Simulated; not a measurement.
# RbH3Pb (model cell, started as cubic perovskite with Pb in the octahedra): following an unstable mode

Which phase does RbH3Pb (model cell, started as cubic perovskite with Pb in the octahedra) fall into along its unstable mode, and how much energy does it gain?

Program: an electronic-structure code. Level of theory: DFT PBEsol, scalar-relativistic, plane waves, PAW; PAW set soft_1. Results are calculated unless marked as measured.

This is a report of a sequence of runs, with most program output left out.

The structure was built from a prototype and need not be the compound's stable phase.

In doubt: the program warns that the response may not be converged on this k-mesh (step 8), which bears on the force constants and all frequencies.

## 1. The starting structure

Symmetry: Pm-3m, No. 221, cubic system. The conventional cell has a = 4.513 Å, b = 4.513 Å, c = 4.513 Å, α = 90.00°, β = 90.00°, γ = 90.00°. Nearest to Rb lie 12 H at 3.19 Å. Nearest to Pb lie 6 H at 2.26 Å. Nearest to H lie 2 Pb at 2.26 Å and 8 H at 3.19 Å and 4 Rb at 3.19 Å. Farther neighbours are not listed.

As a file:

```cif
data_structure
_symmetry_space_group_name_H-M 'Pm-3m'
_symmetry_Int_Tables_number 221
_cell_length_a 4.5128
_cell_length_b 4.5128
_cell_length_c 4.5128
_cell_angle_alpha 90.000
_cell_angle_beta 90.000
_cell_angle_gamma 90.000
_cell_volume 91.91
loop_
_atom_site_label
_atom_site_type_symbol
_atom_site_symmetry_multiplicity
_atom_site_Wyckoff_symbol
_atom_site_fract_x
_atom_site_fract_y
_atom_site_fract_z
_atom_site_occupancy
Rb1 Rb 1 a 0.00000 0.00000 0.00000 1
Pb1 Pb 1 b 0.50000 0.50000 0.50000 1
H1 H 3 c 0.50000 0.50000 0.00000 1
```

## 2. Phonons on a q mesh

The cell comes from relaxations at this level that are not shown. Stability and thermal properties need the whole zone. Linear response on a 4×4×4 q mesh gives force constants as far as a supercell of that size would.

input.yaml reads:

```yaml
crystal:
  lattice:
    - [4.5128424719, 0.0, 0.0]
    - [0.0, 4.5128424719, 0.0]
    - [0.0, 0.0, 4.5128424719]
  atoms:
    - { symbol: Rb, position: [0.0, 0.0, 0.0] }
    - { symbol: Pb, position: [0.5, 0.5, 0.5] }
    - { symbol: H, position: [0.5, 0.5, 0.0] }
    - { symbol: H, position: [0.5, 0.0, 0.5] }
    - { symbol: H, position: [0.0, 0.5, 0.5] }
kpoints:
  mp_grid: { grid: [8, 8, 8] }
hamiltonian:
  xc: pbesol
  pseudopotentials: { kind: paw, paw: { folder: soft_1 }, xc_functional: pbe }
scf:
  occupations: { method: methfessel_paxton, width: 0.2 }
output:
  eigenvalues: true
phonons:
  method: dfpt
  qmesh: [4, 4, 4]
  temperatures: { t_max: 1000, t_step: 50 }
  qpath:
    path:
      - [[0.0, 0.0, 0.0], [0.0, 0.5, 0.0], [0.5, 0.5, 0.0], [0.0, 0.0, 0.0], [0.5, 0.5, 0.5], [0.0, 0.5, 0.0]]
      - [[0.5, 0.5, 0.5], [0.5, 0.5, 0.0]]
    npoints: 10
```

Run with:

```
$ dft run input.yaml --threads 4 --pin off --max-ram 16384MiB --backend cpu --events-out ev --progress --plain --runs-dir out
```

It took 9.3 min on 4 threads of Arm Neoverse V1, shared host; peak memory 2 GiB; 36 min of CPU time.

This step gave:

- volume per atom: 18.38 Å³
- gap on the k-mesh: 0 eV
- sum-rule residual before enforcement: 4.91e-5 eV/Å²
- lowest frequency on the path: -957.7 cm⁻¹
- point group: m-3m
- highest frequency on the path or at a solved wavevector: 1130 cm⁻¹
- highest optical mode at the zone centre (no LO-TO term): 425.0 cm⁻¹
- lowest optical zone-centre mode: -957.6 cm⁻¹
- lowest mode on the q mesh (acoustic modes at Γ apart): -957.6 cm⁻¹

Frequencies (cm⁻¹) solved at each irreducible wavevector; negative means imaginary. Frequencies by wavevector, by row:

```tsv
q in reciprocal lattice units	star	mode 1	mode 2	mode 3	mode 4	mode 13	mode 14	mode 15
0 0 0	1	-957.6	-957.6	-957.6	0	425	425	425
0 0 0.25	6	-910	-910	23	23	426.9	450.4	919.2
0 0 -0.5	3	-889.7	-889.7	43.2	43.2	441.3	483.2	1061
0 0.25 0.25	12	-890	25.4	32.1	54.1	522.4	897.7	939.6
0 0.25 -0.5	12	-894	43	46.2	46.5	563.2	903.7	1070
0 -0.5 -0.5	3	-916	44.7	44.7	46	614.2	1002	1106
0.25 0.25 0.25	8	37.6	37.6	46.4	69.7	872	941	941
0.25 0.25 -0.5	12	43.1	46.7	53.1	65.4	872.6	943	1077
0.25 -0.5 -0.5	6	51.3	51.3	52.8	73.6	887.1	1039	1108
-0.5 -0.5 -0.5	1	58.9	58.9	58.9	89.5	962.6	1110	1110
```

Interpolated from a 4×4×4 q mesh. The phonon branches at the labelled points (cm⁻¹):

```tsv
point	branch 1	branch 2	branch 3	branch 4	branch 12	branch 13	branch 14	branch 15
Γ	-958	-958	-958	0	328	425	425	425
halfway	-910	-910	23	23	420	427	450	919
X	-890	-890	43	43	404	441	483	1061
halfway	-894	43	46	46	438	563	904	1070
M	-916	45	45	46	415	614	1002	1106
halfway	-890	25	32	54	436	522	898	940
Γ	-958	-958	-958	0	328	425	425	425
halfway	38	38	46	70	525	872	941	941
R	59	59	59	90	564	963	1110	1110
halfway	43	47	53	65	558	873	943	1077
X	-890	-890	43	43	404	441	483	1061
jump to R	59	59	59	90	564	963	1110	1110
halfway	51	51	53	74	590	887	1039	1108
M	-916	45	45	46	415	614	1002	1106
```

Symmetry leaves 10 wavevectors to solve. The lowest mode among them, the acoustic zeros apart, lies at Γ and is imaginary, 957.6i cm⁻¹, so the energy falls along it.

## 3. The mode frozen in, largest atomic shift 0 Å

The mode followed lies at Γ with frequency 957.7i cm⁻¹ and is 3-fold degenerate, the softest among the wavevectors solved. At small amplitude the distorted cell has space group no. 99 by a symmetry search on the positions. The undistorted cell that holds it gives the zero of energy on the same k mesh.

input.yaml, the sections that differ from step 2:

```yaml
output:
  forces: true
  stress: true
  eigenvalues: true
# crystal, kpoints, hamiltonian, scf: as in step 2
# phonons: removed
```

Elapsed: 1.4 s, on 4 threads; peak memory 0.38 GiB; 4.2 s of CPU time.

Numbers from this step:

```
pressure                         : -0.002501 GPa
energy from the undistorted cell : 0 meV/atom
```

The run ends at a pressure of 0.00 GPa.

## 4. The mode frozen in, largest atomic shift 0.32 Å

The atoms are moved along the unstable eigenvector, the largest shift by 0.32 Å, with the cell fixed.

input.yaml, the sections that differ from step 3:

```yaml
crystal:
  lattice:
    - [4.5128424719, 0.0, 0.0]
    - [0.0, 4.5128424719, 0.0]
    - [0.0, 0.0, 4.5128424719]
  atoms:
    - { symbol: Rb, position: [0.0, -0.0001115963, 0.0] }
    - { symbol: Pb, position: [0.5, 0.4997966111, 0.5] }
    - { symbol: H, position: [0.5, 0.4901805806, 0.0] }
    - { symbol: H, position: [0.5, 0.0709087459, 0.5] }
    - { symbol: H, position: [0.0, 0.4901805806, 0.5] }
# kpoints, hamiltonian, scf, output: as in step 3
```

Run time: 4.1 s. Hardware: 4 threads; peak memory 0.47 GiB; 16 s of CPU time.

Numbers from this step:

```
pressure                         : 0.5604 GPa
gap on the k-mesh                : 0.1680 eV
energy from the undistorted cell : -13.11 meV/atom
```

The energy, extrapolated to zero smearing, is -13.11 meV/atom against the undistorted cell.

The run ends at a pressure of 0.56 GPa, with forces up to 0.26 eV/Å.

## 5. Energy along the mode, all amplitudes (two of the runs are shown above)

An imaginary frequency means negative curvature, so the energy should fall and then rise again as anharmonic terms take over.

This step gave:

| Quantity | Value |
| --- | --- |
| depth at the lowest point sampled | 13.11 meV/atom |
| largest atomic shift at that point | 0.32 Å |

Table of energy from the parent by largest atomic shift:

```tsv
largest atomic shift (Å)	energy from the parent (meV/atom)
0.000	0
0.040	-0.578
0.080	-2.12
0.140	-5.45
0.220	-10.2
0.320	-13.1
0.450	-3.46
0.600	47.1
```

Displacement at unit largest shift by atom:

```tsv
atom	x (Å)	y (Å)	z (Å)	size
Rb1	0.00	0.00	0.00	0.00
Pb2	0.00	0.00	0.00	0.00
H3	0.00	-0.14	0.00	0.14
H4	0.00	1.00	0.00	1.00
H5	0.00	-0.14	0.00	0.14
```

The lowest of the steps tried is at 0.32 Å, 13.1 meV/atom below the parent; the bottom of the well need not coincide with a step.

## 6. Relaxing from the distorted cell

Starting from the lowest point found, all atoms and the cell are let go, so that strain and other modes of the same symmetry can join in.

input.yaml, as its differences from that of step 4:

```diff
@@ -22 +22,6 @@
   eigenvalues: true
+relax:
+  adjacent_minimum: "off"
+  f_tol: 0.002
+  max_steps: 120
+  cell: { stress_tol: 0.03 }
```

It took 31 s on 4 threads; peak memory 0.51 GiB; 2 min of CPU time.

Step by step:

```tsv
step	energy less that of the first step (eV)	largest force component (eV/Å)	pressure (GPa)	volume (Å³)
1	0.0000	0.2611	0.56	91.91
2	-0.0227	0.4763	-0.43	94.31
3	-0.0425	0.0489	-0.06	94.34
4	-0.0436	0.0129	-0.03	94.43
5	-0.0441	0.0090	0.02	94.35
6	-0.0442	0.0039	0.02	94.36
7	-0.0441	0.0008	0.00	94.44
8*	-0.0454	0.0014	0.00	94.44
```

Relaxation steps marked * repeat the geometry before them on a plane-wave basis chosen anew for their cell, so energy and pressure can jump there.

The run keeps the 8 symmetry operations that it works with, so distortions that break them were not tested.

```tsv
conventional cell, symmetrised	before	after	change
a (Å)	4.513	4.451	-1.4 %
b (Å)	4.513	4.451	-1.4 %
c (Å)	4.513	4.768	+5.6 %
volume (Å³/atom)	18.38	18.89	+2.8 %
```

The atoms that moved most (Å, as changes of fractional coordinates times the final cell):

```tsv
atom	dx	dy	dz	length
H4	0.000	0.175	0.000	0.175
H3	0.000	-0.101	0.000	0.101
H5	0.000	-0.101	0.000	0.101
Pb2	0.000	0.054	0.000	0.054
Rb1	0.000	-0.028	0.000	0.028
```

The relaxed structure:

```cif
data_structure
_symmetry_space_group_name_H-M 'P 1'
_symmetry_Int_Tables_number 1
_cell_length_a 4.4506
_cell_length_b 4.7677
_cell_length_c 4.4506
_cell_angle_alpha 90.000
_cell_angle_beta 90.000
_cell_angle_gamma 90.000
_cell_volume 94.44
loop_
_atom_site_label
_atom_site_type_symbol
_atom_site_fract_x
_atom_site_fract_y
_atom_site_fract_z
_atom_site_occupancy
Rb1 Rb 0.00000 0.99398 0.00000 1
Pb2 Pb 0.50000 0.51119 0.50000 1
H3 H 0.50000 0.46904 0.00000 1
H4 H 0.50000 0.10772 0.50000 1
H5 H 0.00000 0.46904 0.50000 1
```

This step gave:

* pressure: 0.004501 GPa
* volume per atom: 18.89 Å³
* gap on the k-mesh: 0.3019 eV

The distorted start has space group P4mm; the relaxation ends in P4mm.

## 7. The new phase in its own primitive cell

The relaxed structure is symmetrised, reduced to its primitive cell and relaxed tightly, as its phonons need.

input.yaml, the sections that differ from step 6:

```yaml
crystal:
  lattice:
    - [4.4506419238, 0.0, 0.0]
    - [0.0, 4.4506419238, 0.0]
    - [0.0, 0.0, 4.7677406208]
  atoms:
    - { symbol: Rb, position: [0.0, 0.0, 0.0060242047] }
    - { symbol: Pb, position: [0.5, 0.5, 0.4888142869] }
    - { symbol: H, position: [0.5, 0.0, 0.5309619615] }
    - { symbol: H, position: [0.5, 0.5, 0.8922826634] }
    - { symbol: H, position: [0.0, 0.5, 0.5309619615] }
kpoints:
  mp_grid: { grid: [8, 8, 6] }
scf:
  occupations: { method: fixed }
relax:
  adjacent_minimum: "off"
  f_tol: 0.001
  max_steps: 60
  cell: { stress_tol: 0.01 }
# hamiltonian, output: as in step 6
```

Elapsed: 12 s, on 4 threads; peak memory 0.48 GiB.

Little changed from the start: no atom moved by 0.005 Å and no cell edge by 0.1 %.

This step gave:

- pressure: 0.001856 GPa
- gap on the k-mesh: 0.3127 eV
- volume per atom: 18.92 Å³
- direct gap on mesh: 0.3906 eV

The largest force component left is 0.85 meV/Å and the pressure is 0.002 GPa, within the tolerances set. The cell now holds 18.92 Å³/atom.

## 8. Modes of the new phase, k-mesh 8×8×6, occupations fixed

A relaxed structure may still be a saddle point, so its zone-centre modes are computed. The response to a homogeneous field gives the Born charges and the dielectric tensor.

input.yaml, the sections that differ from step 7:

```yaml
crystal:
  lattice:
    - [4.4524599378, 0.0, 0.0]
    - [0.0, 4.4524599378, 0.0]
    - [0.0, 0.0, 4.7724814305]
  atoms:
    - { symbol: Rb, position: [0.0, 0.0, 0.006109126] }
    - { symbol: Pb, position: [0.5, 0.5, 0.4891593322] }
    - { symbol: H, position: [0.5, 0.0, 0.5311415594] }
    - { symbol: H, position: [0.5, 0.5, 0.8914935011] }
    - { symbol: H, position: [0.0, 0.5, 0.5311415594] }
output:
  eigenvalues: true
phonons:
  method: dfpt
  dielectric: true
  rigid_motions: translations
# kpoints, hamiltonian, scf: as in step 7
# relax: removed
```

Run time: 1.8 min. Hardware: 4 threads; peak memory 1.4 GiB; 7.1 min of CPU time.

This step gave:

- sum-rule residual before enforcement: 1.27e-4 eV/Å²
- miss of the charge sum rule: 0.1522 e
- estimated error of the dielectric tensor: 2.034
- estimated error of the Born charges: 1.842 e
- point group: 4mm
- highest optical mode at the zone centre (no LO-TO term): 1178 cm⁻¹
- lowest optical zone-centre mode: -759.3 cm⁻¹
- mean high-frequency dielectric constant: 15.47
- largest Born charge (third of the trace): 4.252 e
- top of the zone-centre spectrum with the field: 1272 cm⁻¹

Patterns of degenerate modes are one choice out of their space. The modes at Γ (shares of kinetic energy by element, %) (negative means imaginary):

```tsv
mode	frequency (cm⁻¹)	symmetry	Rb %	Pb %	H %
1	-759.3	E	0	0	100
2	-759.3	E	0	0	100
3	0.0	acoustic	29	70	1
4	0.0	acoustic	29	70	1
5	0.0	acoustic	29	70	1
6	51.1	E	71	28	0
7	51.1	E	71	28	0
8	52.5	A1	71	28	1
9	375.4	E	0	1	99
10	375.4	E	0	1	99
11	471.1	A1	0	1	99
12	492.2	B1	0	0	100
13	504.9	E	0	0	100
14	504.9	E	0	0	100
15	1177.9	A1	0	1	99
```

Displacements in mode 2 (-759.3 cm⁻¹), the largest set to 1:
```
Rb1  0.00  0.00  0.00
Pb2  0.00  0.00  0.00
H3  -0.16  0.00  0.00
H4   0.17  0.00  0.00
H5   1.00  0.00  0.00
```

Displacements in mode 6 (51.1 cm⁻¹), the largest set to 1:
```
Rb1  1.00 -0.05  0.00
Pb2 -0.41  0.02  0.00
H3  -0.58  0.02  0.00
H4  -0.32  0.02  0.00
H5  -0.33  0.03  0.00
```

High-frequency dielectric tensor, which the program warns is not settled by the k meshes in reach. Tensor:

```tsv
	x	y	z
x	20.04	0	0
y	0	20.04	0
z	0	0	6.351
```

Optical modes at the zone centre, without and with the macroscopic field of the longitudinal modes; each column is sorted by frequency, so a row need not hold one and the same mode. Modes with and without the field, by row:

```tsv
rank among optical modes	no field (cm⁻¹)	q along (1, 0, 0) (cm⁻¹)	q along (0, 0, 1) (cm⁻¹)
1	-759.3	-759.3	-759.3
2	-759.3	33.6	-759.3
3	51.1	51.1	51.1
4	51.1	52.5	51.1
5	52.5	238.9	71.3
6	375.4	375.4	375.4
7	375.4	471.1	375.4
8	471.1	492.2	492.2
9	492.2	504.7	498.2
10	504.9	504.9	504.9
11	504.9	663.7	504.9
12	1178	1178	1272
```

Born charge (rows field, columns displacement) (e), principal values of the symmetric part by kind of site:

```tsv
atom	atoms with these values	low	middle	high	mean
Rb1	1	1.31	1.37	1.37	1.35
Pb2	1	1.29	5.73	5.73	4.25
H3	2	-5.92	-0.48	-0.25	-2.22
H4	1	-1.65	-0.92	-0.92	-1.17
```

In full for H3:

```
-0.25  0.00  0.00
 0.00 -5.92  0.00
 0.00  0.00 -0.48
```

Transverse modes; imaginary modes are left out. Infrared lines, with heights relative to the strongest:

```tsv
position (cm⁻¹)	relative intensity
51	1.2
53	1.3
375	99
471	14
492	0.0
505	0.2
1178	100
```

Before it was imposed, the acoustic sum rule was missed by 1.3e-4 eV/Å² and the charge sum rule by 0.15 e. The charge miss is large and points to the mesh or the basis. The lowest optical mode is imaginary, 759.3i cm⁻¹, so the energy falls along it.

The log warns of the k mesh: “the force constants stand on the 8×8×6 k-mesh, whose period is 7.64 times the interband length at k = (0.0000, 0.0000, -0.5000), direct gap 0.391 eV, under 14: take them and everything formed from them as unconverged”.

## 9. Outcome

| Quantity | Value |
| --- | --- |
| unstable mode of the parent | q = (0, 0, 0), 958i cm⁻¹ |
| depth at the lowest point sampled | 13.1 meV/atom |
| largest atomic shift at that point | 0.32 Å |
| space group reached (within 0.01 Å) | P4mm |
| energy gained over the parent (first relaxation, on the mesh of the frozen mode) | 22.2 meV/atom |
| volume per atom, phase reached | 18.9 Å³ |
| gap on the k-mesh, phase reached | 0.313 eV |
| lowest optical zone-centre mode, phase reached | -759 cm⁻¹ |
| highest optical mode at the zone centre (no LO-TO term), phase reached | 1178 cm⁻¹ |

What this shows: Along this mode the structure falls into P4mm, 22.2 meV/atom below the parent. At the parent's cell the well is 13.11 meV/atom deep on the steps tried, with its lowest point at a shift of 0.32 Å. Relaxing atoms and cell changes the gain by +9.12 meV/atom against the lowest step (energies at zero smearing). The new phase still has an imaginary mode at the zone centre of its cell, so it is a saddle point on the way to a lower structure. Of the 4 patterns followed to their end from this parent, this one ends 24.8 meV/atom above the lowest, R3m. Another end point lies within 1 meV/atom; how such a difference moves with mesh and cutoff was not tested. Each path keeps the symmetry of its pattern, so a lower phase may lie along a pattern not tried. With the field response the log warns that the k mesh is coarse for the force constants too, so the frequencies may not be converged. With no gap, or one that is small against the smearing, the frequencies hang on the k mesh and the smearing, most of all near Kohn anomalies. In at least one run the field response is not settled by the k meshes in reach, so its dielectric tensor, Born charges and longitudinal modes are rough. Spin-orbit coupling is left out, which can matter for the heavy elements here. The PAW files were made for PBE and serve the other functionals too. A phonon run warned that its eigensolver left some bands unconverged in a pass. The starting cell was built on a prototype and not taken from a measurement, so the phase need not exist.

[Logs are printed without paths, hosts, clocks, repeated set-up lines and the standing remarks that a program may print on its own settings, such as how far it seeks lower states.]

[Hosts, paths, dates, database ids (printed as entryN), source tags and the programs' standing remarks are cut or masked in the printed files.]
